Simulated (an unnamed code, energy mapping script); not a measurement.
# VO in the zinc-blende structure: exchange couplings from total energies

Aim: the exchange couplings of VO in the zinc-blende structure from the energies of a few collinear orders, and the ordering temperature that they give.

Main program and level: unnamed code; LDA with U = 4.48 eV on V d, ortho-atomic projectors; plane waves, U on orthogonalised atomic orbitals unless named otherwise, collinear spin, no spin–orbit coupling.

## Step 1: The starting structure

The structure is cubic, space group F-43m (No. 216). The conventional cell has a = 4.643 Å, b = 4.643 Å, c = 4.643 Å, α = 90.00°, β = 90.00°, γ = 90.00°. Nearest to V lie 4 O at 2.01 Å. Nearest to O lie 4 V at 2.01 Å. zincblende prototype, lattice guessed from radii. Farther neighbours and most contacts between anions are not listed.

As a file:

```cif
data_structure
_symmetry_space_group_name_H-M 'P 1'
_symmetry_Int_Tables_number 1
_cell_length_a 3.2828
_cell_length_b 3.2828
_cell_length_c 3.2828
_cell_angle_alpha 60.000
_cell_angle_beta 60.000
_cell_angle_gamma 60.000
_cell_volume 25.02
loop_
_atom_site_label
_atom_site_type_symbol
_atom_site_fract_x
_atom_site_fract_y
_atom_site_fract_z
_atom_site_occupancy
V1 V 0.00000 0.00000 0.00000 1
O2 O 0.25000 0.25000 0.25000 1
```

This cell was built for the study (zincblende prototype, lattice guessed from radii), not taken from an experiment; the compound need not form in this structure.

The cell was relaxed beforehand in the unnamed code under PBEsol with U = 3.2 eV on V d, ortho-atomic projectors, from parallel moments.

The U corrects the self-interaction that lets semilocal functionals spread d and f electrons too far. Its value here is typed, not computed.

## Step 2: A run to fix the orbital filling

A corrected shell can settle in several orbital fillings. One parallel run, with an occupation width a fifth wider than the orders use, therefore is to supply the occupation matrices. All orders start from them.

The input, input.yaml:

```yaml
crystal:
  lattice:
    - [0.0, 2.321279894, 2.321279894]
    - [2.321279894, 0.0, 2.321279894]
    - [2.321279894, 2.321279894, 0.0]
  atoms:
    - { symbol: V, position: [0.0, 0.0, 0.0], spin: 2.0 }
    - { symbol: O, position: [0.25, 0.25, 0.25] }
magnetization:
  spin_polarized: true
kpoints:
  mp_grid: { grid: [14, 14, 14] }
hamiltonian:
  xc: lda
  hubbard:
    sites: [{ species: V, l: d, u_eff: 4.48 }]
    projectors: ortho-atomic
scf:
  occupations: { method: fermi_dirac, width: 0.06 }
output:
  eigenvalues: true
```

The run is started by

```sh
dft run input.yaml --threads 4 --pin off --max-ram 8192MiB --backend cpu --events-out ev --progress --plain --runs-dir out
```

Numbers of over 12 decimals in the logs are rounded to 6 here.

What it wrote:

```text
Engine: dft, aarch64-unknown-linux-gnu
Pseudopotentials: kind: paw
Pseudopotential: V, paw, valence charge 13, recommended cutoff 420 eV (normal), V.paw
Pseudopotential: O, paw, valence charge 6, recommended cutoff 420 eV (normal), O.paw
Functional definition: SPW92
  exchange = slater_x
  correlation = pw_c
Crystal: 2 atoms, lattice volume = 25.016 Å³
Basis set: ecut = 420 eV, 531 PW (Γ)
Bands: 15, of which v1, the nominal top of the filled ones, is band 10 counted from 1 (9 counted from 0)
Symmetry: 24 space group operations
Space group: F-43m (ITA 216), of the structure as read, at distance tolerance 2.9e-5 Å
Magnetic group: BNS 216.74 (UNI 1576), of the structure as read, at distance tolerance 2.9e-5 Å
k-points: 104 of 2744 (time reversal used)
Non-local potential: V, projectors of the file, l = 0: 3, l = 1: 2, l = 2: 3, l = 3: 1
Non-local potential: O, projectors of the file, l = 0: 2, l = 1: 2, l = 2: 1
PAW form: soft (Blöchl's): semilocal exchange-correlation on the pseudo side does not see the compensation charge
PAW frozen core: V, regenerated for the run's functional, and the local potential with it (the file was generated under x = pbe(κ = 0.804, μ = 0.219515), c = pbe(β = 0.066725))
PAW frozen core: O, regenerated for the run's functional, and the local potential with it (the file was generated under x = pbe(κ = 0.804, μ = 0.219515), c = pbe(β = 0.066725))
PAW one-centre angular grid: V, 590 points (default); XC on 64 Gauss nodes
PAW one-centre angular grid: O, 110 points (default); XC on 64 Gauss nodes
Initial density: superposition of atomic densities (chi_scale 0.1, normalization cell, long waves kept (reshape's long-wave potential 0.00 eV rms))
Starting moments: Σ|m| = 2 μB on 1 of 2 sites
Initial wavefunctions: pseudopotential atomic-orbital guess
Functional: x = slater, c = lda
SCF iter   1: F=—  HF=-3412.868912 eV  |F-HF|=—  |Δ(HF+E_count)|=         —  Δρ=1.23e-1 (↑1.23e-1 ↓3.71e-2)  dr2=4.61e0  dr2_m=8.21e-1  M=3.000 μB ∫|m|=3.240 μB  β_m=1.00  ethr=3.10e-3  ⟨swp⟩=3.7  Hψ=13533  notcnv=0
preconditioner: auto → none  [metal: Δε(μ)=0.005 eV  Ē_g=10.742 eV  σ=0.060 eV  W_gap=0.02  n_scr=8 (ndim 8)  ℏωp=24.6 eV  f_vac=0.000  D(μ)=1.08/eV (n_scr^D=14)  sad-step TF]
SCF iter   2: F=—  HF=-3412.553068 eV  |F-HF|=—  |Δ(HF+E_count)|=   3.16e-1  Δρ=2.79e-2 (↑2.79e-2 ↓2.75e-2)  dr2=7.44e-1  dr2_m=1.85e-2  M=2.994 μB ∫|m|=3.235 μB  β_m=0.30  ethr=3.10e-3  ⟨swp⟩=2.7  Hψ=7611  notcnv=0  defer=135
SCF iter   3: F=—  HF=-3412.745141 eV  |F-HF|=—  |Δ(HF+E_count)|=   1.92e-1  Δρ=2.27e-2 (↑2.27e-2 ↓1.61e-2)  dr2=7.89e-2  dr2_m=5.27e-2  M=2.972 μB ∫|m|=3.155 μB  β_m=0.30  ethr=3.10e-3  ⟨swp⟩=2.0  Hψ=4364  notcnv=0  defer=135
[...]
SCF iter  14: F=—  HF=-3413.228250 eV  |F-HF|=—  |Δ(HF+E_count)|=   1.21e-5  Δρ=9.47e-5 (↑4.46e-5 ↓9.47e-5)  dr2=7.81e-7  dr2_m=1.01e-6  M=2.958 μB ∫|m|=3.044 μB  β_m=0.72  ethr=1.89e-7  ⟨swp⟩=2.0  Hψ=4117  notcnv=0  defer=135
SCF iter  15: F=—  HF=-3413.228250 eV  |F-HF|=—  |Δ(HF+E_count)|=   4.04e-7  Δρ=2.55e-5 (↑2.55e-5 ↓2.09e-5)  dr2=1.38e-7  dr2_m=8.94e-8  M=2.958 μB ∫|m|=3.043 μB  β_m=0.86  ethr=4.11e-9  ⟨swp⟩=2.3  Hψ=4728  notcnv=0  defer=135
SCF iter  16: F=-3413.228250 eV  HF=-3413.228250 eV  |F-HF|=1.87e-10  |Δ(HF+E_count)|=   2.06e-8  Δρ=2.48e-6 (↑2.48e-6 ↓1.07e-6)  dr2=9.16e-10  dr2_m=6.59e-10  M=2.958 μB ∫|m|=3.043 μB  ethr=5.26e-10  ⟨swp⟩=4.9  Hψ=9916  notcnv=0
SCF 1 converged in 16 iterations: F = -3413.228250 eV  dr2 = 9.16e-10
[...]
Symmetry: 6 space group operations
k-points: 288 of 2744 (time reversal used)
[...]
Starting moments: Σ|m| = 2 μB on 1 of 2 sites; this step starts from the density that it was given
[...]
SCF 2 converged in 6 iterations: F = -3413.228250 eV  dr2 = 1.91e-9
an SCF from another whole filling of 1 corrected shell (1 electron), with 18 of the crystal's symmetry operations given up (288 k-points in place of 104), reached no lower state that the run goes on to. This is no proof of a minimum. Whole fillings of corrected shells: 1 of 1 tried, 0 with no close
SCF converged after 16 iterations
Magnetization: 2.9578 μB (10.9789 up, 8.0211 down)
Absolute magnetization: 3.0431 μB (∫|ρ↑−ρ↓|, with the PAW one-centre terms)
Spin contamination: 0.0329 ħ² per cell (⟨S²⟩ above its minimum at these occupations)
Per-site moments (μB) at R_I (Å): [(2.006209, 0.829244), (-0.020690, 0.829244)]
Free energy (F): -3413.228250 eV
Harris-Foulkes:  -3413.228250 eV  (|F-HF|=1.87e-10)
Internal energy: -3413.223647 eV  (E = F + TS)
E sigma→0 (E₀):  -3413.225949 eV
Entropy (-TS):   -0.004603 eV (-2.301 meV/atom)
Fermi energy:    12.482444 eV
--- Per-component energies (eV) ---
  E_band       = -214.726016
  E_kinetic    = 508.528974
  E_local      = -1510.829943  (includes V_loc(G=0)·N_el)
  E_nonlocal   = 13.091785
  E_hartree    = 635.597441
  E_xc         = -199.904349
  E_vxc        = -255.665132  (∫ρ·V_xc dr)
  E_hubbard    = 2.485005  (on-site DFT+U / exact-exchange correction)
  E_vhub       = -2.982976  (the Hubbard potential's part of the band-sum identity)
  E_paw        = -1211.006047  (= ΣΔE_a)
  E_vpaw       = -238.065128  (= ΣTr[D̂ρ^β])
  E_aug_tail   = 0.002805  (compensation charges beyond the density's cutoff)
  E_ewald      = -1651.632390
  E_core_change = 0.443071  (= ΣΔE_core)
  E_smearing   = -0.004603  (= −TS)
  E_closure    = -0.000000  (closes the sum)
  Σ components = -3413.228250   (vs F -3413.228250, Δ=0.00e0)
--- Band table (eV; the first three rows and the last of 208) ---
  k-point 0 ↑: bands = [... 6 lower, 5.4026, 5.4026, 8.7496, 8.7496, 10.4679, 14.3135, 14.3135, 14.3135, ... 1 higher]
  k-point 1 ↑: bands = [... 6 lower, 5.4160, 5.4160, 8.7475, 8.7475, 10.7111, 14.2152, 14.2896, 14.2896, ... 1 higher]
  k-point 2 ↑: bands = [... 6 lower, 5.4475, 5.4475, 8.7565, 8.7565, 11.3290, 13.9658, 14.2107, 14.2107, ... 1 higher]
  k-point 103 ↓: bands = [... 6 lower, 6.0414, 6.5517, 12.7554, 14.4789, 15.8559, 15.9805, 16.6910, 20.2297, ... 1 higher]
Occupation matrices written to <dir>
```

It took 24 s on 4 threads of Arm Neoverse V1, shared host; peak memory 0.88 GiB.

Read from the output:

* final state: ferromagnetic
* electrons in the corrected shells: 3.550 e
* largest moment: 2.006 μB

## Step 3: Run 1 (parallel; cell A, 4 atoms)

The parallel order is the zero of energy for this cell and mesh.

The input, input.yaml:

```yaml
crystal:
  lattice:
    - [0.0, -2.321279894, -2.321279894]
    - [0.0, 2.321279894, -2.321279894]
    - [4.642559788, 0.0, 0.0]
  atoms:
    - { symbol: V, position: [0.5, 0.5, 0.5], spin: 2.0 }
    - { symbol: V, position: [0.0, 0.0, 0.0], spin: 2.0 }
    - { symbol: O, position: [0.0, 0.5, 0.75] }
    - { symbol: O, position: [0.5, 0.0, 0.25] }
magnetization:
  spin_polarized: true
kpoints:
  mp_grid: { grid: [12, 12, 9] }
hamiltonian:
  xc: lda
  hubbard:
    sites:
      - { species: V, l: d, u_eff: 4.48 }
      - { site: 0, l: d, u_eff: 4.48, starting_ns: [{ spin: up, occupation_matrix: v1_major }, { spin: down, occupation_matrix: v1_minor }] }
      - { site: 1, l: d, u_eff: 4.48, starting_ns: [{ spin: up, occupation_matrix: v1_major }, { spin: down, occupation_matrix: v1_minor }] }
    projectors: ortho-atomic
    occupation_matrices:
      v1_major:
        matrix:
          - [0.975, 0.0, 0.0, 0.0, 0.0]
          - [0.0, 0.413, 0.0, 0.0, 0.0]
          - [0.0, 0.0, 0.413, 0.0, 0.0]
          - [0.0, 0.0, 0.0, 0.975, 0.0]
          - [0.0, 0.0, 0.0, 0.0, 0.413]
      v1_minor:
        matrix:
          - [0.043, 0.0, 0.0, 0.0, 0.0]
          - [0.0, 0.092, 0.0, 0.0, 0.0]
          - [0.0, 0.0, 0.092, 0.0, 0.0]
          - [0.0, 0.0, 0.0, 0.043, 0.0]
          - [0.0, 0.0, 0.0, 0.0, 0.092]
scf:
  occupations: { method: fermi_dirac, width: 0.05 }
output:
  eigenvalues: true
```

What it wrote:

```text
[...]
Crystal: 4 atoms, lattice volume = 50.031 Å³
Basis set: ecut = 420 eV, 999 PW (Γ)
Bands: 26, of which v1, the nominal top of the filled ones, is band 19 counted from 1 (18 counted from 0)
Symmetry: 16 space group operations
[...]
k-points: 140 of 1296 (time reversal used)
[...]
Starting moments: Σ|m| = 4 μB on 2 of 4 sites
[...]
SCF iter   1: F=—  HF=-6827.283770 eV  |F-HF|=—  |Δ(HF+E_count)|=         —  Δρ=1.17e-1 (↑1.17e-1 ↓3.66e-2)  dr2=7.84e0  dr2_m=1.54e0  M=5.996 μB ∫|m|=6.310 μB  β_m=1.00  ethr=3.10e-3  ⟨swp⟩=4.3  Hψ=55144  notcnv=0  defer=14
automatic band count: the SCF goes on with 31 bands, as 26 were too few: the levels above may hold too much charge
[...]
spin=Collinear: Kerker preconditioning applied to the charge; magnetization (m = ρ↑ − ρ↓) channel mixes plain (no charge-response kernel on spin).
SCF iter   2: F=—  HF=-6826.199251 eV  |F-HF|=—  |Δ(HF+E_count)|=    1.08e0  Δρ=2.75e-2 (↑2.75e-2 ↓2.72e-2)  dr2=1.23e0  dr2_m=4.11e-2  M=5.963 μB ∫|m|=6.240 μB  β_m=0.30  ethr=3.10e-3  ⟨swp⟩=2.7  Hψ=17963  notcnv=0  defer=1034
[...]
SCF iter  12: F=—  HF=-6826.454049 eV  |F-HF|=—  |Δ(HF+E_count)|=   2.05e-4  Δρ=2.01e-4 (↑2.01e-4 ↓1.04e-4)  dr2=5.24e-6  dr2_m=1.06e-5  M=5.927 μB ∫|m|=6.097 μB  β_m=0.30  ethr=5.09e-9  ⟨swp⟩=2.0  Hψ=13142  notcnv=0  defer=1012
[...]
spin-set hold released at iteration 12 (settled: charge residual and site-moment steps within their bounds): the magnetisation degrees of freedom join the quasi-Newton model from the next iteration; the mixer history was flushed
SCF iter  13: F=—  HF=-6826.454150 eV  |F-HF|=—  |Δ(HF+E_count)|=   1.01e-4  Δρ=1.90e-4 (↑1.90e-4 ↓8.77e-5)  dr2=6.17e-6  dr2_m=8.75e-6  M=5.926 μB ∫|m|=6.096 μB  β_m=0.65  ethr=5.09e-9  ⟨swp⟩=2.6  Hψ=11566  notcnv=0  defer=1012
[...]
SCF iter  17: F=-6826.454264 eV  HF=-6826.454264 eV  |F-HF|=5.86e-9  |Δ(HF+E_count)|=   2.74e-9  Δρ=4.23e-6 (↑4.23e-6 ↓1.92e-6)  dr2=1.10e-8  dr2_m=1.89e-9  M=5.925 μB ∫|m|=6.092 μB  ethr=2.63e-10  ⟨swp⟩=6.6  Hψ=22629  notcnv=0
SCF 1 converged in 17 iterations: F = -6826.454264 eV  dr2 = 1.10e-8
[...]
SCF converged after 17 iterations
Magnetization: 5.9255 μB (21.9627 up, 16.0373 down)
Absolute magnetization: 6.0920 μB (∫|ρ↑−ρ↓|, with the PAW one-centre terms)
[...]
Per-site moments (μB) at R_I (Å): [(2.006837, 0.829244), (2.006837, 0.829244), (-0.019359, 0.829244), (-0.019359, 0.829244)]
Free energy (F): -6826.454264 eV
[...]
Internal energy: -6826.447737 eV  (E = F + TS)
E sigma→0 (E₀):  -6826.451000 eV
Entropy (-TS):   -0.006527 eV (-1.632 meV/atom)
Fermi energy:    12.509213 eV
[...]
--- Specified on-site occupations, and those of the state reported ---
  electrons in the specified blocks: 7.1020 specified, 7.1019 found
  site 1 (l=d) ↑: largest change of an orbital's occupation 0.0005; electrons 3.1890 specified, 3.1897 found; spectral distance 0.0009
[...]
site 1 (l=d) ↓: largest change of an orbital's occupation 0.0002; electrons 0.3620 specified, 0.3612 found; spectral distance 0.0004
[...]
--- Band table (eV; the first three rows and the last of 280) ---
  k-point 0 ↑: bands = [... 15 lower, 6.2843, 8.7499, 8.7501, 9.3774, 9.7957, 10.0297, 10.4659, 12.6399, ... 8 higher]
  k-point 1 ↑: bands = [... 15 lower, 6.2487, 8.7264, 8.7678, 9.3407, 9.3574, 10.5888, 10.6655, 12.7075, ... 8 higher]
  k-point 2 ↑: bands = [... 15 lower, 6.1502, 8.6612, 8.8199, 8.9229, 9.3002, 11.2116, 11.3042, 12.8958, ... 8 higher]
  k-point 139 ↓: bands = [... 15 lower, 6.5537, 12.7622, 12.7622, 14.4727, 14.4727, 15.8581, 15.8581, 15.9832, ... 8 higher]
Occupation matrices written to <dir>
```

The job ended after 21 s (4 threads; peak memory 0.76 GiB).

Spin moment in the sphere by atom:

| atom | spin moment in the sphere (μB) |
| --- | --- |
| V1 | 2.01 |
| V2 | 2.01 |
| O3 | -0.02 |
| O4 | -0.02 |

The run ends ferromagnetic.

## Step 4: Order 2: compensated +−, cell A of 4 atoms

This order reverses 8 of the 12 neighbours at 3.28 Å, 0 of the 6 neighbours at 4.64 Å and 16 of the 24 neighbours at 5.69 Å, counted for an average magnetic atom.

Changes to input.yaml since step 3:

```diff
@@ -7,3 +7,3 @@
     - { symbol: V, position: [0.5, 0.5, 0.5], spin: 2.0 }
-    - { symbol: V, position: [0.0, 0.0, 0.0], spin: 2.0 }
+    - { symbol: V, position: [0.0, 0.0, 0.0], spin: -2.0 }
     - { symbol: O, position: [0.0, 0.5, 0.75] }
@@ -20,3 +20,3 @@
       - { site: 0, l: d, u_eff: 4.48, starting_ns: [{ spin: up, occupation_matrix: v1_major }, { spin: down, occupation_matrix: v1_minor }] }
-      - { site: 1, l: d, u_eff: 4.48, starting_ns: [{ spin: up, occupation_matrix: v1_major }, { spin: down, occupation_matrix: v1_minor }] }
+      - { site: 1, l: d, u_eff: 4.48, starting_ns: [{ spin: up, occupation_matrix: v1_minor }, { spin: down, occupation_matrix: v1_major }] }
     projectors: ortho-atomic
```

What it wrote:

```text
[...]
Crystal: 4 atoms, lattice volume = 50.031 Å³
Basis set: ecut = 420 eV, 999 PW (Γ)
Bands: 26, of which v1, the nominal top of the filled ones, is band 19 counted from 1 (18 counted from 0)
Symmetry: 8 space group operations
[...]
k-points: 140 of 1296 (time reversal used)
[...]
Starting moments: Σ|m| = 4 μB on 2 of 4 sites
Starting magnetic order: antiferromagnet; a translation exchanges its spin sublattices: spin-degenerate at every k-point
[...]
SCF iter   1: F=—  HF=-6826.998811 eV  |F-HF|=—  |Δ(HF+E_count)|=         —  Δρ=7.71e-2 (↑7.71e-2 ↓7.71e-2)  dr2=6.98e0  dr2_m=9.85e-1  M=0.000 μB ∫|m|=5.497 μB  β_m=1.00  ethr=3.10e-3  ⟨swp⟩=3.6  Hψ=12788  notcnv=0
[...]
SCF iter  17: F=-6826.151324 eV  HF=-6826.151324 eV  |F-HF|=1.43e-8  |Δ(HF+E_count)|=   4.25e-8  Δρ=3.85e-6 (↑3.85e-6 ↓3.85e-6)  dr2=3.02e-8  dr2_m=2.19e-10  M=0.000 μB ∫|m|=5.085 μB  ethr=2.63e-10  ⟨swp⟩=5.3  Hψ=11346  notcnv=0
SCF 1 converged in 17 iterations: F = -6826.151324 eV  dr2 = 3.02e-8
[...]
SCF converged after 17 iterations
Magnetization: 0.0000 μB (19.0000 up, 19.0000 down)
Absolute magnetization: 5.0926 μB (∫|ρ↑−ρ↓|, with the PAW one-centre terms)
[...]
Per-site moments (μB) at R_I (Å): [(1.833614, 0.829244), (-1.833614, 0.829244), (-8.862563960636868e-17, 0.829244), (7.916009936036108e-17, 0.829244)]
Free energy (F): -6826.151324 eV
[...]
Internal energy: -6826.132454 eV  (E = F + TS)
E sigma→0 (E₀):  -6826.141889 eV
Entropy (-TS):   -0.018871 eV (-4.718 meV/atom)
Fermi energy:    11.858184 eV
[...]
--- Specified on-site occupations, and those of the state reported ---
  electrons in the specified blocks: 7.1020 specified, 7.2364 found
[...]
--- Band table (eV; the first three rows and the last of 280) ---
  k-point 0 ↑: bands = [... 15 lower, 6.3907, 9.0944, 9.6061, 10.9892, 11.1800, 13.4946, 13.4946, 15.1715, ... 3 higher]
  k-point 1 ↑: bands = [... 15 lower, 6.3709, 9.0954, 9.4929, 11.1802, 11.3564, 13.5265, 13.5265, 15.0804, ... 3 higher]
  k-point 2 ↑: bands = [... 15 lower, 6.3170, 9.0981, 9.2756, 11.6997, 11.7485, 13.6088, 13.6088, 14.8733, ... 3 higher]
  k-point 139 ↓: bands = [... 15 lower, 6.2922, 9.7383, 9.9990, 10.7497, 10.7497, 12.7704, 14.5491, 14.5491, ... 3 higher]
Occupation matrices written to <dir>
```

Elapsed: 9.1 s, on 4 threads; peak memory 0.61 GiB.

Spin moment in the sphere by atom:

| atom | spin moment in the sphere (μB) |
| --- | --- |
| V1 | 1.83 |
| V2 | -1.83 |
| O3 | 0.00 |
| O4 | 0.00 |

The run ends antiferromagnetic, 154.56 meV a magnetic atom above the parallel order of its cell, a difference that unlike orbital or electronic states can set, not exchange alone (energies taken at zero occupation width, not the printed F).

## Step 5: Parallel start in cell B (4 atoms)

The parallel order again, as the reference for this cell.

This run holds the same structure in another cell (c 4.643 → 5.686 Å, α 90.0 → 73.2°, β 90.0 → 73.2°, γ 90.0 → 60.0°).

The input, input.yaml:

```yaml
crystal:
  lattice:
    - [0.0, -2.321279894, -2.321279894]
    - [-2.321279894, 0.0, -2.321279894]
    - [2.321279894, 2.321279894, -4.642559788]
  atoms:
    - { symbol: V, position: [0.5, 0.5, 0.5], spin: 2.0 }
    - { symbol: V, position: [0.0, 0.0, 0.0], spin: 2.0 }
    - { symbol: O, position: [0.125, 0.125, 0.625] }
    - { symbol: O, position: [0.625, 0.625, 0.125] }
magnetization:
  spin_polarized: true
kpoints:
  mp_grid: { grid: [14, 14, 14] }
hamiltonian:
  xc: lda
  hubbard:
    sites:
      - { species: V, l: d, u_eff: 4.48 }
      - { site: 0, l: d, u_eff: 4.48, starting_ns: [{ spin: up, occupation_matrix: v1_major }, { spin: down, occupation_matrix: v1_minor }] }
      - { site: 1, l: d, u_eff: 4.48, starting_ns: [{ spin: up, occupation_matrix: v1_major }, { spin: down, occupation_matrix: v1_minor }] }
    projectors: ortho-atomic
    occupation_matrices:
      v1_major:
        matrix:
          - [0.975, 0.0, 0.0, 0.0, 0.0]
          - [0.0, 0.413, 0.0, 0.0, 0.0]
          - [0.0, 0.0, 0.413, 0.0, 0.0]
          - [0.0, 0.0, 0.0, 0.975, 0.0]
          - [0.0, 0.0, 0.0, 0.0, 0.413]
      v1_minor:
        matrix:
          - [0.043, 0.0, 0.0, 0.0, 0.0]
          - [0.0, 0.092, 0.0, 0.0, 0.0]
          - [0.0, 0.0, 0.092, 0.0, 0.0]
          - [0.0, 0.0, 0.0, 0.043, 0.0]
          - [0.0, 0.0, 0.0, 0.0, 0.092]
scf:
  occupations: { method: fermi_dirac, width: 0.05 }
output:
  eigenvalues: true
```

What it wrote:

```text
[...]
Crystal: 4 atoms, lattice volume = 50.031 Å³
Basis set: ecut = 420 eV, 1007 PW (Γ)
Bands: 26, of which v1, the nominal top of the filled ones, is band 19 counted from 1 (18 counted from 0)
Symmetry: 12 space group operations
[...]
k-points: 288 of 2744 (time reversal used)
[...]
Starting moments: Σ|m| = 4 μB on 2 of 4 sites
[...]
k-point 1 ↑: bands = [... 15 lower, 5.4539, 8.7453, 8.7453, 9.3282, 9.3282, 10.5295, 11.4105, 13.3410, ... 3 higher]
  k-point 2 ↑: bands = [... 15 lower, 5.4595, 8.7440, 8.7440, 9.2768, 9.2768, 10.7099, 11.5027, 13.4019, ... 3 higher]
  k-point 287 ↓: bands = [... 15 lower, 6.5874, 12.9122, 13.2676, 14.7623, 14.9501, 15.2833, 15.5253, 16.2366, ... 3 higher]
Occupation matrices written to <dir>
[key lines of the parts left out:]
SCF converged after 17 iterations
Magnetization: 5.9201 μB (21.9600 up, 16.0400 down)
Free energy (F): -6826.454740 eV
Fermi energy:    12.499079 eV
```

Elapsed: 39 s, on 4 threads; peak memory 1 GiB; 2.4 min of CPU time.

The run ends ferromagnetic. For each magnetic atom its energy differs from the parallel run of the first cell by -0.38 meV, an error that one common reference would have brought in.

[end of part 1 of 2]

[Logs and program files are shortened in this print: banners, set-up blocks, solver, clock and traceback lines can be left out without a mark of their own.]

[Logs are printed without paths, hosts, clocks, repeated set-up lines and the standing remarks that a program may print on its own settings, such as how far it seeks lower states.]

[Hosts, paths, dates, database ids (printed as entryN), source tags and the programs' standing remarks are cut or masked in the printed files.]

[Where a cell is said to come from a database of computed structures, the database is the Materials Project.]
